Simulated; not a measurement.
# HfAgAu in the AlB2 type: Migdal–Eliashberg transition temperature

Aim: the phonon-mediated transition temperature of HfAgAu in the AlB2 type at ambient pressure, over a range of μ*. The cell shown first is a relaxed one, from steps not shown here.

Method: DFT PBE, scalar-relativistic, plane waves, PAW; PAW set soft_1.

The structure was built from a prototype and need not be the compound's stable phase.

## (1) The cell after earlier relaxation steps

Symmetry: P-6m2, No. 187, hexagonal system. Conventional cell: a = 4.722 Å, b = 4.722 Å, c = 2.900 Å, α = 90.00°, β = 90.00°, γ = 120.00°. Nearest to Hf lie 2 Hf at 2.90 Å and 6 Ag at 3.09 Å and 6 Au at 3.09 Å. Ag has 3 Au at 2.73 Å and 2 Ag at 2.90 Å and 6 Hf at 3.09 Å nearest. Nearest to Au lie 3 Ag at 2.73 Å and 2 Au at 2.90 Å and 6 Hf at 3.09 Å. Farther neighbours are not listed.

## (2) Resistivity: q 3×3×2, k 6×6×8, scattering 8×8×12

The run that gives the couplings also evaluates McMillan's and Allen and Dynes's formulas and, where asked, the Eliashberg equations, over a range of μ*.

Input file input.yaml:

```yaml
crystal:
  lattice:
    - [4.7216062987, 0.0, 0.0]
    - [-2.3608031493, 4.0890310013, 0.0]
    - [0.0, 0.0, 2.899868987]
  atoms:
    - { symbol: Hf, position: [0.0, 0.0, 0.0] }
    - { symbol: Ag, position: [0.3333333333, 0.6666666667, 0.5] }
    - { symbol: Au, position: [0.6666666667, 0.3333333333, 0.5] }
kpoints:
  mp_grid: { grid: [6, 6, 8] }
hamiltonian:
  xc: pbe
  pseudopotentials: { kind: paw, paw: { folder: soft_1 } }
scf:
  occupations: { method: methfessel_paxton, width: 0.2 }
output:
  eigenvalues: true
phonons:
  method: dfpt
  qmesh: [3, 3, 2]
  temperatures: { t_max: 1000, t_step: 50 }
  qpath:
    path:
      - [[0.0, 0.0, 0.0], [0.5, 0.0, 0.0], [0.33333333, 0.33333333, 0.0], [0.0, 0.0, 0.0], [0.0, 0.0, 0.5], [0.5, 0.0, 0.5], [0.33333333, 0.33333333, 0.5], [0.0, 0.0, 0.5]]
      - [[0.5, 0.0, 0.5], [0.5, 0.0, 0.0]]
      - [[0.33333333, 0.33333333, 0.5], [0.33333333, 0.33333333, 0.0]]
    npoints: 10
  electrical_resistivity:
    mesh: [8, 8, 12]
    temperatures: [20.0, 50.0, 77.0, 100.0, 150.0, 200.0, 300.0, 400.0, 600.0, 800.0]
  superconductivity: { mesh: [8, 8, 12] }
```

The run is started by

```
$ dft run input.yaml --threads 4 --pin off --max-ram 12288MiB --backend cpu --events-out ev --progress --plain --runs-dir out
```

Numbers of over 12 decimals in the logs are rounded to 6 here.

The program printed:

```text
Warning: phonons: the dynamical matrix that this run interpolates holds no multipole term above the dipole-dipole one, and a site of this crystal is no centre of inversion, so its interpolated transverse optical and acoustic branches and sound speeds can stay off near Gamma, and the density of states and the thermodynamics with them. What a run solves at a wave vector of phonons.qpoints, Gamma apart, where the deck admits one, is free of this, and under fd what a larger phonons.supercell samples
Engine: dft, aarch64-unknown-linux-gnu
Pseudopotentials: kind: paw
Pseudopotential: Hf, paw, valence charge 26, recommended cutoff 420 eV (normal), soft_1/Hf.paw
Pseudopotential: Ag, paw, valence charge 19, recommended cutoff 420 eV (normal), soft_1/Ag.paw
Pseudopotential: Au, paw, valence charge 19, recommended cutoff 420 eV (normal), soft_1/Au.paw
Functional definition: PBE
  parameter kappa = 0.804
  parameter beta = 0.066725
  exchange = pbe_x(kappa = kappa, mu = beta*pi^2/3)
  correlation = pbe_c(beta = beta)
Crystal: 3 atoms, lattice volume = 55.987 Å³
Basis set: ecut = 420 eV, 1095 PW (Γ), exchange–correlation on 64×64×40 points (8 copies of the dense FFT grid, shifted against one another)
Bands: 39, of which v1, the nominal top of the filled ones, is band 32 counted from 1 (31 counted from 0)
Symmetry: 12 space group operations
k-points: 35 of 288 (time reversal used)
Non-local potential: Hf, projectors of the file, l = 0: 3, l = 1: 2, l = 2: 2, l = 3: 3
Non-local potential: Ag, projectors of the file, l = 0: 3, l = 1: 2, l = 2: 2, l = 3: 1
Non-local potential: Au, projectors of the file, l = 0: 3, l = 1: 2, l = 2: 2, l = 3: 1
PAW form: soft (Blöchl's): semilocal exchange-correlation on the pseudo side does not see the compensation charge
PAW one-centre angular grid: Hf, 590 points (default); XC on 64 Gauss nodes
PAW one-centre angular grid: Ag, 590 points (default); XC on 64 Gauss nodes
PAW one-centre angular grid: Au, 590 points (default); XC on 64 Gauss nodes
Initial density: superposition of atomic densities (chi_scale 0.1, normalization cell, long waves kept (reshape's long-wave potential 0.00 eV rms))
Initial wavefunctions: pseudopotential atomic-orbital guess
Functional: x = pbe(κ = 0.804, μ = 0.219515), c = pbe(β = 0.066725)
SCF iter   1: F=—  HF=-36489.802640 eV  |F-HF|=—  |Δ(HF+E_count)|=         —  Δρ=4.67e-1  dr2=3.05e2  ethr=3.10e-3  ⟨swp⟩=4.9  Hψ=4332  notcnv=0
preconditioner: auto → Kerker (q_TF=auto, 2.790 Å⁻¹)  [metal: Δε(μ)=0.065 eV  Ē_g=12.637 eV  σ=0.200 eV  W_gap=0.27  n_scr=26 (ndim 8)  ℏωp=31.4 eV  f_vac=0.000  D(μ)=2.82/eV (n_scr^D=26)]
SCF iter   2: F=—  HF=-36471.673650 eV  |F-HF|=—  |Δ(HF+E_count)|=    1.81e1  S|Δr|=    0.00e0  Δρ=2.11e-1  dr2=6.36e1  ethr=3.10e-3  ⟨swp⟩=3.0  Hψ=2931  notcnv=0  defer=41
SCF iter   3: F=—  HF=-36466.649480 eV  |F-HF|=—  |Δ(HF+E_count)|=    5.02e0  S|Δr|=    0.00e0  Δρ=6.89e-2  dr2=8.11e0  ethr=3.10e-3  ⟨swp⟩=3.0  Hψ=3276  notcnv=0  defer=52
SCF iter   4: F=—  HF=-36465.482701 eV  |F-HF|=—  |Δ(HF+E_count)|=    1.17e0  S|Δr|=    0.00e0  Δρ=4.65e-2  dr2=3.61e0  ethr=3.10e-3  ⟨swp⟩=2.1  Hψ=2631  notcnv=0  defer=61
SCF iter   5: F=—  HF=-36464.855785 eV  |F-HF|=—  |Δ(HF+E_count)|=   6.27e-1  S|Δr|=    0.00e0  Δρ=1.54e-2  dr2=3.25e-1  ethr=3.10e-3  ⟨swp⟩=2.6  Hψ=1855  notcnv=0  defer=61
SCF iter   6: F=—  HF=-36464.808299 eV  |F-HF|=—  |Δ(HF+E_count)|=   4.75e-2  S|Δr|=    0.00e0  Δρ=8.55e-3  dr2=1.13e-1  ethr=5.07e-4  ⟨swp⟩=1.3  Hψ=1626  notcnv=0  defer=56
SCF iter   7: F=—  HF=-36464.785028 eV  |F-HF|=—  |Δ(HF+E_count)|=   2.33e-2  S|Δr|=    0.00e0  Δρ=3.33e-3  dr2=1.76e-2  ethr=1.77e-4  ⟨swp⟩=1.8  Hψ=1399  notcnv=0  defer=56
SCF iter   8: F=—  HF=-36464.781829 eV  |F-HF|=—  |Δ(HF+E_count)|=   3.20e-3  S|Δr|=    0.00e0  Δρ=1.57e-3  dr2=3.80e-3  ethr=2.75e-5  ⟨swp⟩=1.7  Hψ=1351  notcnv=0  defer=56
SCF iter   9: F=—  HF=-36464.780990 eV  |F-HF|=—  |Δ(HF+E_count)|=   8.39e-4  S|Δr|=    0.00e0  Δρ=3.77e-4  dr2=1.72e-4  ethr=5.93e-6  ⟨swp⟩=2.0  Hψ=1522  notcnv=0  defer=56
SCF iter  10: F=—  HF=-36464.780963 eV  |F-HF|=—  |Δ(HF+E_count)|=   2.73e-5  S|Δr|=    0.00e0  Δρ=8.88e-5  dr2=6.45e-6  ethr=2.68e-7  ⟨swp⟩=2.0  Hψ=2102  notcnv=0  defer=56
[...]
SCF 1 converged in 16 iterations: F = -36464.780965 eV  dr2 = 7.01e-12
  greatest PAW one-centre occupation: 1.002 electrons in one spin orbital (limit 2), on the Ag atom at site 1 (counted from 0), in its partial waves of l = 0
Initial density: read from a saved state, or passed on in memory by an earlier SCF of this step, an earlier step, the calling program or the single point that the run made first
[...]
eigensolver tolerance schedule: the retry pair's looser diagonalisation over-reported the residual by 279122.96 of it (diagonalisation noise at 1.42 of the residual, at the tolerance the schedule requests for it); recorded, not acted on — ethr = c·dr2/N_el stays at c = 1.0e-1
preconditioner: auto → Kerker (q_TF=auto, 2.790 Å⁻¹)  [metal: Δε(μ)=0.083 eV  Ē_g=14.412 eV  σ=0.200 eV  W_gap=0.32  n_scr=26 (ndim 8)  ℏωp=33.7 eV  f_vac=0.000  D(μ)=1.77/eV (n_scr^D=8)]
[...]
SCF 2 converged in 2 iterations: F = -36464.780965 eV  dr2 = 7.31e-12
phonons: the bands overlap, so this run is a metal and interpolates without the dipole-dipole term. If the crystal is really an insulator or semiconductor, its LO-TO splitting is missing
NSCF: frozen V_eff on 35 k-points
WARN: eigensolver did not converge (k=15): 1 band(s) unlocked after 20 sweeps at ethr=1.39e-12 eV (storage-precision floor; scheduled 1.00e-12 eV) (lowest unlocked band 38, counted from 0; max residual 5.43e-6 eV among the unlocked bands, 5.43e-6 eV over every band; other slots of this pass that fall short are told together in one closing line; warning suppressed until the next SCF loop or pass starts)
WARN: eigensolver did not converge in 2 slots of this pass, the one above among them; of largest residual over every band (k=16): 1 band(s) unlocked (lowest unlocked band 38, counted from 0; max residual 1.27e-4 eV among the unlocked bands, 1.27e-4 eV over every band); of lowest unlocked band (k=15): band 38
NSCF: frozen V_eff on 65 k-points
[...]
400.00      3.3960e1              no      3.9723e1      3.9723e1      2.2434e1        3.6270e1          3.2657e1
    600.00      5.1595e1              no      6.0311e1      6.0311e1      3.4164e1        5.5500e1          4.9615e1
    800.00      6.9051e1              no      8.0739e1      8.0739e1      4.5675e1        7.4868e1          6.6375e1
  mean free path at 20 K (of a tensor a third of its trace): 1007 nm by what each carries, 777 by the Fermi surface alone
  Hall coefficient in a weak field at 20 K (a third of the trace): 4.424e-10 m³/C (how far it moves between the two finest meshes is not known); by each state's relaxation time: 4.445e-10 m³/C; by a constant relaxation time: 3.577e-10 m³/C
  mean free path at 50 K (of a tensor a third of its trace): 65.2 nm by what each carries, 54.4 by the Fermi surface alone
  Hall coefficient in a weak field at 50 K (a third of the trace): 5.039e-10 m³/C (how far it moves between the two finest meshes is not known); by each state's relaxation time: 4.843e-10 m³/C; by a constant relaxation time: 3.590e-10 m³/C
  mean free path at 77 K (of a tensor a third of its trace): 30.5 nm by what each carries, 26.2 by the Fermi surface alone
  Hall coefficient in a weak field at 77 K (a third of the trace): 5.104e-10 m³/C (how far it moves between the two finest meshes is not known); by each state's relaxation time: 4.803e-10 m³/C; by a constant relaxation time: 3.592e-10 m³/C
  mean free path at 100 K (of a tensor a third of its trace): 21.1 nm by what each carries, 18.3 by the Fermi surface alone
  Hall coefficient in a weak field at 100 K (a third of the trace): 5.106e-10 m³/C (how far it moves between the two finest meshes is not known); by each state's relaxation time: 4.774e-10 m³/C; by a constant relaxation time: 3.590e-10 m³/C
  mean free path at 150 K (of a tensor a third of its trace): 12.8 nm by what each carries, 11.2 by the Fermi surface alone
  Hall coefficient in a weak field at 150 K (a third of the trace): 5.074e-10 m³/C (how far it moves between the two finest meshes is not known); by each state's relaxation time: 4.728e-10 m³/C; by a constant relaxation time: 3.582e-10 m³/C
  mean free path at 200 K (of a tensor a third of its trace): 9.22 nm by what each carries, 8.08 by the Fermi surface alone
  Hall coefficient in a weak field at 200 K (a third of the trace): 5.043e-10 m³/C (how far it moves between the two finest meshes is not known); by each state's relaxation time: 4.699e-10 m³/C; by a constant relaxation time: 3.575e-10 m³/C
  mean free path at 300 K (of a tensor a third of its trace): 5.92 nm by what each carries, 5.18 by the Fermi surface alone
  Hall coefficient in a weak field at 300 K (a third of the trace): 5.034e-10 m³/C (how far it moves between the two finest meshes is not known); by each state's relaxation time: 4.693e-10 m³/C; by a constant relaxation time: 3.568e-10 m³/C
  mean free path at 400 K (of a tensor a third of its trace): 4.37 nm by what each carries, 3.82 by the Fermi surface alone
  Hall coefficient in a weak field at 400 K (a third of the trace): 5.072e-10 m³/C (how far it moves between the two finest meshes is not known); by each state's relaxation time: 4.730e-10 m³/C; by a constant relaxation time: 3.570e-10 m³/C
  mean free path at 600 K (of a tensor a third of its trace): 2.91 nm by what each carries, 2.51 by the Fermi surface alone
  Hall coefficient in a weak field at 600 K (a third of the trace): 5.208e-10 m³/C (how far it moves between the two finest meshes is not known); by each state's relaxation time: 4.855e-10 m³/C; by a constant relaxation time: 3.586e-10 m³/C
  mean free path at 800 K (of a tensor a third of its trace): 2.21 nm by what each carries, 1.88 by the Fermi surface alone
  Hall coefficient in a weak field at 800 K (a third of the trace): 5.339e-10 m³/C (how far it moves between the two finest meshes is not known); by each state's relaxation time: 4.974e-10 m³/C; by a constant relaxation time: 3.601e-10 m³/C
  the resistivity times a path that all electrons share, by the Fermi surface of the deck's mesh alone (a third of the trace): 1.313e-15 Ω·m²
  not converged in the mesh (λ; λ_tr; the resistivity at 20 K by 38.61 %; the resistivity at 50 K by 35.21 %; the resistivity at 77 K by 34.92 %; the resistivity at 100 K by 35.31 %; the resistivity at 150 K by 36.80 %; the resistivity at 200 K by 37.67 %; the resistivity at 300 K by 36.92 %; the resistivity at 400 K by 36.63 %; the resistivity at 600 K by 34.48 %; the resistivity at 800 K by 32.99 %): between neighb [...]
  vibrations of 18 cells: unjudged by the run; compare a larger repeat
  the changes of the potential over all sites missed a rigid shift's by 0.00 % (the site terms' by 0.03 %)
  between the force constants' wavevectors the phonons are obtained by Fourier interpolation alone: along a vector of fewer than three repeats the shortest translation of the supercell is 5.800 Å, and under 7.500 Å the phonon self-energy is left out by default: enlarge phonons.supercell (under dfpt, phonons.qmesh)
--- Superconductivity: potentials and phonons of a 3×3×2 supercell ---
           mesh         λ    ħω_log (meV)  μ* declared at (meV)
         8×8×12    0.4652           9.549               10.951
          4×4×6    0.5825           9.362               10.692
  λ by the species' shares of the modes' patterns: Hf 0.2764, Ag 0.0759, Au 0.1129
  with the Fermi level up to 22.9 meV (the hardest mode) off, states and modes as they are: density of states 0.7574 to 0.7894 /eV of one spin and cell, λ 0.4610 to 0.4708
  transition temperature on the deck's mesh (K), isotropic and anisotropic, restricted to the Fermi surface (FSR) and over the full bandwidth (FBW), and the last with the density of states resolved in a narrower window:
        μ*   McMillan   Allen–Dynes      iso. FSR      iso. FBW    aniso. FSR    aniso. FBW  narrow window
      0.08      1.374         1.403         1.303         1.298         1.536         1.527          1.530
      0.10      0.995         1.015         0.919         0.917         1.133         1.130          1.130
      0.12      0.684         0.696         0.615         0.617         0.806         0.809          0.805
      0.13      0.553         0.562         0.492         0.496         0.669         0.675          0.669
      0.14      0.439         0.446         0.386         0.392         0.549         0.557          0.551
      0.16      0.258         0.262         0.223         0.230         0.357         0.367          0.359
      0.20      0.060         0.061    none_found    none_found         0.126         0.136          0.129
  none_found: no transition down to 0.1 K
  isotope coefficients −∂ln Tc/∂ln M under μ* = 0.13, the force constants as they are, of the isotropic transitions restricted to the Fermi surface and over the full bandwidth: Hf 0.201 and 0.198, Ag 0.030 and 0.030, Au 0.072 and 0.071
  gaps at the Fermi level over the full bandwidth under μ* = 0.1, 0.283 K: 0.065 to 0.227 meV
  gaps at the Fermi level over the full bandwidth under μ* = 0.13, 0.169 K: 0.030 to 0.137 meV
  gaps at the Fermi level over the full bandwidth under μ* = 0.16, 0.092 K: 0.011 to 0.076 meV
  not converged in the mesh (λ, the transition temperature): between neighbouring meshes, the two finest first, λ moves by 25.20 % and the anisotropic transition temperature over the full bandwidth at μ* = 0.13 by 183.93 %; converged means that the two finest part by at most 2.00 % and 5.00 %
  vibrations of 18 cells: unjudged by the run; compare a larger repeat
  the changes of the potential over all sites missed a rigid shift's by 0.00 % (the site terms' by 0.03 %)
  between the force constants' wavevectors the phonons are obtained by Fourier interpolation alone: along a vector of fewer than three repeats the shortest translation of the supercell is 5.800 Å, and under 7.500 Å the phonon self-energy is left out by default: enlarge phonons.supercell (under dfpt, phonons.qmesh)
[key lines of the parts left out:]
SCF converged after 16 iterations
Free energy (F): -36464.780965 eV
Fermi energy:    18.827904 eV
```

Elapsed: 4.3 min, on 4 threads of Arm Neoverse V2, shared host; peak memory 0.9 GiB.

The column dr2 measures how far the density is from self-consistency, as an energy; F and HF (Harris–Foulkes) agree once it is small.

Numbers from this step:

- volume per atom: 18.66 Å³/atom
- metallic on mesh: yes
- gap on the k-mesh: 0 eV
- zero point energy: 0.05978 eV/cell
- share of imaginary modes in the plain interpolation between solved wavevectors: 0
- highest frequency, solved or plainly interpolated: 184.9 cm⁻¹
- Debye temperature (second moment): 216 K
- resistivity at 300 K: 25.04 μΩ cm, mean of the axes
- coupling constant λ: 0.4652
- density of states at the Fermi level: 0.7694 states/eV a spin and cell
- log mean phonon energy ħω_log: 9.549 meV
- transport coupling constant λ_tr: 0.4979, 0.4979, 0.5803 (xx, yy, zz)
- Drude plasma energy: 4.52, 4.52, 6.212 eV (xx, yy, zz)
- resistivity times mean free path: 15.71, 15.71, 7.98 × 10⁻¹⁶ Ω m² (xx, yy, zz)
- second-moment phonon energy ħω₂: 10.95 meV

An empty cell: under 1 mK by a formula, or no transition down to the floor of the Eliashberg search. Transition temperatures:

```csv
μ*,McMillan Tc (K),Allen–Dynes Tc (K),isotropic Fermi-surface Tc (K),isotropic full bandwidth Tc (K),anisotropic Fermi-surface Tc (K),anisotropic full bandwidth Tc (K),anisotropic narrow window Tc (K)
0.08,1.37,1.4,1.3,1.3,1.54,1.53,1.53
0.1,0.995,1.01,0.919,0.917,1.13,1.13,1.13
0.12,0.684,0.696,0.615,0.617,0.806,0.809,0.805
0.13,0.553,0.562,0.492,0.496,0.669,0.675,0.669
0.14,0.439,0.446,0.386,0.392,0.549,0.557,0.551
0.16,0.258,0.262,0.223,0.23,0.357,0.367,0.359
0.2,0.0598,0.0606,-,-,0.126,0.136,0.129
```

(Continued in part 2 of 2.)

[Logs are printed without paths, hosts, clocks, repeated set-up lines and the standing remarks that a program may print on its own settings, such as how far it seeks lower states.]

[Hosts, paths, dates, database ids (printed as entryN), source tags and the programs' standing remarks are cut or masked in the printed files.]
